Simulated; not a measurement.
# Simulated STM of Ag(110)-(1x2) missing row, part 3 of 3

What would an STM show on Ag(110)-(1x2) missing row at several biases?

Plane-wave DFT, PBEsol, built-in PAW (the session's first sound run).

So far, work function, upper face (eV): step 2 (relaxation) 4.43; step 3 (images and spectra) 4.44.

### Step 4. A changed input

Level of this step: plane-wave DFT, PBEsol, built-in PAW; Tersoff-Hamann images.

A run with a changed input: it repeats the earlier run that gave the images with kpoints.mp_grid.grid from [8, 20, 1] to [2, 5, 1]; its output block differs too.

The input, input.yaml:

```yaml
crystal:
  lattice:
    - [8.18, 0.0, 0.0]
    - [0.0, 2.8920667351, 0.0]
    - [0.0, 0.0, 22.7841334701]
  atoms:
    - { symbol: Ag, position: [0.0, 0.0, 0.3730666348] }
    - { symbol: Ag, position: [0.5, 0.0, 0.3730666348] }
    - { symbol: Ag, position: [0.25, 0.5, 0.4365333174] }
    - { symbol: Ag, position: [0.75, 0.5, 0.4365333174] }
    - { symbol: Ag, position: [0.0, 0.0, 0.4966527646] }
    - { symbol: Ag, position: [0.5, 0.0, 0.5015352126] }
    - { symbol: Ag, position: [0.2508052902, 0.5, 0.5606108454] }
    - { symbol: Ag, position: [0.7491947098, 0.5, 0.5606108454] }
    - { symbol: Ag, position: [0.0, 0.0, 0.6173883046] }
kpoints:
  mp_grid: { grid: [2, 5, 1] }
hamiltonian:
  xc: pbesol
scf:
  occupations: { method: fermi_dirac, width: 0.05 }
  convergence: { dr2_threshold: 1.0e-09 }
  n_extra_bands: 20
efield:
  axis: 3
  dipole_correction: true
  ramp_position: 0.97
  ramp_width: 0.06
output:
  band_densities: [{ e_range: [-1.0, 0] }, { e_range: [0, 1.0] }]
  write_potential: true
  write_density: true
  volumetric_format: npy
```

Started as:

```bash
$ dft run input.yaml --threads 4 --pin off --max-ram 6144MiB --backend cpu --events-out ev --progress --plain --runs-dir out
```

Numbers of over 12 decimals in the logs are rounded to 6 here.

The program printed:

```text
[...]
Crystal: 9 atoms, lattice volume = 539.007 Å³
Basis set: ecut = 420 eV, 10515 PW (Γ)
Bands: 106, of which v1, the nominal top of the filled ones, is band 86 counted from 1 (85 counted from 0)
Symmetry: 4 space group operations
[...]
k-points: 6 of 10
[...]
SCF iter   1: F=—  HF=-67696.603337 eV  |F-HF|=—  |Δ(HF+E_count)|=         —  Δρ=5.21e-3  dr2=2.22e-1  ethr=1.77e-3  p=-0.027 e·Å  D=-9.19e-3 V/Å  ΔV_dip=0.21 eV  dr2_dipole=4.64e-4  V_vac-E_F(+/−)=4.45/4.24 eV  ⟨swp⟩=7.3  Hψ=2653  notcnv=0  defer=33
[...]
SCF iter  13: F=-67696.557755 eV  HF=-67696.557755 eV  |F-HF|=7.86e-10  |Δ(HF+E_count)|=   1.99e-9  Δρ=2.99e-7  dr2=8.00e-10  ethr=1.00e-12  p=-0.027 e·Å  D=-9.06e-3 V/Å  ΔV_dip=0.21 eV  dr2_dipole=4.36e-12  V_vac-E_F(+/−)=4.52/4.31 eV  ⟨swp⟩=14.8  Hψ=2704  notcnv=0
SCF 1 converged in 13 iterations: F = -67696.557755 eV  dr2 = 8.00e-10
[...]
SCF converged after 13 iterations
Free energy (F): -67696.557755 eV
[...]
Internal energy: -67696.502940 eV  (E = F + TS)
E sigma→0 (E₀):  -67696.530348 eV
Entropy (-TS):   -0.054815 eV (-6.091 meV/atom)
Fermi energy:    1.744032 eV
Dipole field:    D = -0.009055 V/Å  (p = -0.026974 e·Å, saw-weighted, corrected)
Work function:   Φ+ = 4.5163 eV   Φ− = 4.3100 eV
[...]
--- Band table (eV; the first three rows and the last of 6) ---
  k-point 0: bands = [... 82 lower, -1.0644, -1.0053, -0.8662, 0.0674, 0.8748, 1.1679, 2.4819, 2.7633, ... 16 higher]
  k-point 1: bands = [... 82 lower, -1.0000, -0.1130, -0.0447, 0.9648, 1.9365, 2.0987, 3.5252, 3.9548, ... 16 higher]
  k-point 2: bands = [... 82 lower, 0.8999, 1.7220, 1.7376, 2.9580, 3.8409, 4.1113, 4.1591, 4.9681, ... 16 higher]
  k-point 5: bands = [... 82 lower, 0.1331, 1.6332, 2.1902, 3.7666, 3.9817, 4.0120, 4.5979, 5.4132, ... 16 higher]
--- Band densities, each state counted as filled ---
  window                                       electrons  max residual (eV)  cut levels
  e_range: [-1, 0]                              3.200000             3.5e-6           0
  e_range: [0, 1]                               2.200000             1.0e-4           0
```

It took 14 s on 4 threads of Arm Neoverse V2, shared host; peak memory 1.4 GiB.

| quantity | this run | earlier run | difference |
| --- | --- | --- | --- |
| work function, upper face (eV) | 4.516 | 4.435 | 0.081 |
| work function, lower face (eV) | 4.310 | 4.292 | 0.018 |
| dipole along the normal (e·Å) | -0.02697 | -0.01866 | -0.0083 |
| decay constant at -1 V (Å⁻¹) | 1.199 | 1.177 | 0.022 |
| corrugation at -1 V, setpoint from 3.5 Å (Å) | 1.518 | 1.252 | 0.27 |
| decay constant at +1 V (Å⁻¹) | 1.133 | 1.125 | 0.0077 |
| corrugation at +1 V, setpoint from 3.5 Å (Å) | 0.4106 | 1.141 | -0.73 |

What moves beyond 0.01 in its unit (for the dipole 0.5 % and 5e-5 e·Å, for corrugations under 0.1 Å a tenth of their size): dipole along the normal (-0.00831 e·Å), corrugation at +1 V, setpoint from 3.5 Å (-0.731 Å), corrugation at -1 V, setpoint from 3.5 Å (+0.266 Å), work function, upper face (+0.0813 eV) and decay constant at -1 V (+0.0217 Å⁻¹), among others.

The change shows in the results, which are not taken further.

### Step 5. The same run with other settings: efield.amplitude = 0.3

Another changed input: it repeats the earlier run that gave the images with efield.amplitude to 0.3; its output block differs too.

Edit input.yaml of step 4 so:

```diff
@@ -16,3 +16,3 @@
 kpoints:
-  mp_grid: { grid: [2, 5, 1] }
+  mp_grid: { grid: [8, 20, 1] }
 hamiltonian:
@@ -28,2 +28,3 @@
   ramp_width: 0.06
+  amplitude: 0.3
 output:
```

The program printed:

```text
[...]
Crystal: 9 atoms, lattice volume = 539.007 Å³
Basis set: ecut = 420 eV, 10515 PW (Γ)
Bands: 106, of which v1, the nominal top of the filled ones, is band 86 counted from 1 (85 counted from 0)
Symmetry: 4 space group operations
[...]
k-points: 55 of 160
[...]
SCF iter   1: F=—  HF=-67699.079105 eV  |F-HF|=—  |Δ(HF+E_count)|=         —  Δρ=3.68e-2  dr2=8.47e0  ethr=3.10e-3  p=0.292 e·Å  D=9.81e-2 V/Å  ΔV_dip=-2.24 eV  dr2_dipole=3.48e-3  V_vac-E_F(+/−)=6.68/2.69 eV  ⟨swp⟩=7.6  Hψ=24977  notcnv=0  defer=246
[...]
SCF iter  12: F=-67696.661617 eV  HF=-67696.661617 eV  |F-HF|=6.98e-10  |Δ(HF+E_count)|=  9.90e-10  Δρ=2.17e-7  dr2=2.87e-10  ethr=1.00e-12  p=0.295 e·Å  D=9.92e-2 V/Å  ΔV_dip=-2.26 eV  dr2_dipole=1.33e-12  V_vac-E_F(+/−)=6.36/2.39 eV  ⟨swp⟩=16.7  Hψ=23169  notcnv=0
SCF 1 converged in 12 iterations: F = -67696.661617 eV  dr2 = 2.87e-10
[...]
SCF converged after 12 iterations
Free energy (F): -67696.661617 eV
[...]
Internal energy: -67696.635331 eV  (E = F + TS)
E sigma→0 (E₀):  -67696.648474 eV
Entropy (-TS):   -0.026286 eV (-2.921 meV/atom)
Fermi energy:    1.705556 eV
Dipole field:    D = 0.099178 V/Å  (p = 0.295425 e·Å, saw-weighted, corrected)
Work function:   not extracted (applied field tilts the vacuum); planar V_es + V_field profile in the machine report
[...]
--- Band table (eV; the first three rows and the last of 55) ---
  k-point 0: bands = [... 82 lower, -1.1005, -1.0616, -0.9428, 0.0152, 0.8281, 1.1134, 2.4290, 2.6868, ... 16 higher]
  k-point 1: bands = [... 82 lower, -1.0133, -0.9648, -0.9164, 0.1018, 0.9189, 1.1831, 2.5427, 2.7378, ... 16 higher]
  k-point 2: bands = [... 82 lower, -1.0867, -0.7431, -0.6965, 0.3099, 1.1589, 1.3799, 2.8591, 2.8876, ... 16 higher]
  k-point 54: bands = [... 82 lower, 1.8510, 1.9454, 2.0007, 3.3815, 3.4480, 3.8376, 3.9609, 4.8425, ... 16 higher]
--- Band densities, each state counted as filled ---
  window                                       electrons  max residual (eV)  cut levels
  e_range: [-1, 0]                              2.587500             3.7e-6           0
  e_range: [0, 1]                               2.837500             4.8e-4           0
```

Run time: 2.4 min. Hardware: 4 threads; peak memory 3.5 GiB; 9.4 min of CPU time.

This step gave:

```
energy at zero smearing : -67696.6485 eV
dipole along the normal : 0.2954 e·Å
decay constant at -1 V  : 1.296 Å⁻¹
decay constant at +1 V  : 1.253 Å⁻¹
```

Tip height over the top atom over a1 and a2. Constant current at the density 2.754e-05 e/Å^3, sample bias -1 V.

Ten even steps from '0' (2.64 Å) to '9' (3.83 Å):
```
999988765432100000123456788999
999988765432100000123456788999
999988765432100000123456788999
999988765432100000123456788999
999988765432100000123456788999
999988765432100000123456788999
999988765432100000123456788999
999988765432100000123456788999
999988765432100000123456788999
999988765432100000123456788999
999988765432100000123456788999
999988765432100000123456788999
999988765432100000123456788999
999988765432100000123456788999
999988765432100000123456788999
999988765432100000123456788999
999988765432100000123456788999
999988765432100000123456788999
999988765432100000123456788999
999988765432100000123456788999
```
Columns: a1 from 0 to 0.967; rows upwards: a2 from 0 to 0.95.

Tip height over the top atom over a1 and a2. Constant current at the density 2.717e-05 e/Å^3, sample bias +1 V.

Ten even steps from '0' (2.71 Å) to '9' (3.79 Å):
```
999998776543210001234567789999
999998776543210001234567789999
999998776543210001234567789999
999998776543210001234567789999
999998776543210001234567789999
999988776543210001234567788999
999988776543210001234567788999
999988776543210001234567788999
999988776543210001234567788999
999988776543210001234567788999
999988776543210001234567788999
999988776543210001234567788999
999988776543210001234567788999
999988776543210001234567788999
999998776543210001234567789999
999998776543210001234567789999
999998776543210001234567789999
999998776543210001234567789999
999998776543210001234567789999
999998876543210001234567889999
```
Columns: a1 from 0 to 0.967; rows upwards: a2 from 0 to 0.95.

| quantity | this run | earlier run | difference |
| --- | --- | --- | --- |
| dipole along the normal (e·Å) | 0.2954 | -0.01866 | 0.31 |
| decay constant at -1 V (Å⁻¹) | 1.296 | 1.177 | 0.12 |
| corrugation at -1 V, setpoint from 3.5 Å (Å) | 1.190 | 1.252 | -0.062 |
| decay constant at +1 V (Å⁻¹) | 1.253 | 1.125 | 0.13 |
| corrugation at +1 V, setpoint from 3.5 Å (Å) | 1.084 | 1.141 | -0.057 |

The applied field differs between the two, so the dipoles differ in any case.

Besides the dipole, what moves beyond 0.01 in its unit (for the dipole 0.5 % and 5e-5 e·Å, for corrugations under 0.1 Å a tenth of their size): decay constant at +1 V (+0.128 Å⁻¹), decay constant at -1 V (+0.119 Å⁻¹), corrugation at -1 V, setpoint from 3.5 Å (-0.0625 Å) and corrugation at +1 V, setpoint from 3.5 Å (-0.0571 Å).

### Step 6. Outcome

* work function: 4.44 eV
* filled states, sample bias -0.3 V, setpoint the mean density at 3.5 Å: corrugation 0.97 Å, highest over Ag
* filled states, sample bias -1 V, setpoint the mean density at 3.5 Å: corrugation 1.3 Å, highest over Ag
* filled states, sample bias -2 V, setpoint the mean density at 3.5 Å: corrugation 1.3 Å, highest over Ag
* empty states, sample bias +0.3 V, setpoint the mean density at 3.5 Å: corrugation 1.1 Å, highest over Ag
* empty states, sample bias +1 V, setpoint the mean density at 3.5 Å: corrugation 1.1 Å, highest over Ag
* empty states, sample bias +2 V, setpoint the mean density at 3.5 Å: corrugation 1.8 Å, highest over Ag

**Reading.** The bright spots lie over Ag in the filled states and over Ag in the empty states, with corrugations from 0.97 to 1.8 Å. Between 3 and 5 Å the density falls as exp(−2κz) with κ from 0.93 to 1.20 Å⁻¹, so the current drops by a factor of 6.5 to 11 per ångström. The Tersoff-Hamann model takes an s-wave tip and leaves out forces between tip and sample. The in-plane cell was held at the value typed in, not relaxed. Spin-orbit coupling is left out, which matters for the bands of elements this heavy.

[Logs are printed without paths, hosts, clocks, repeated set-up lines and the standing remarks that a program may print on its own settings, such as how far it seeks lower states.]

[Hosts, paths, dates, database ids (printed as entryN), source tags and the programs' standing remarks are cut or masked in the printed files.]
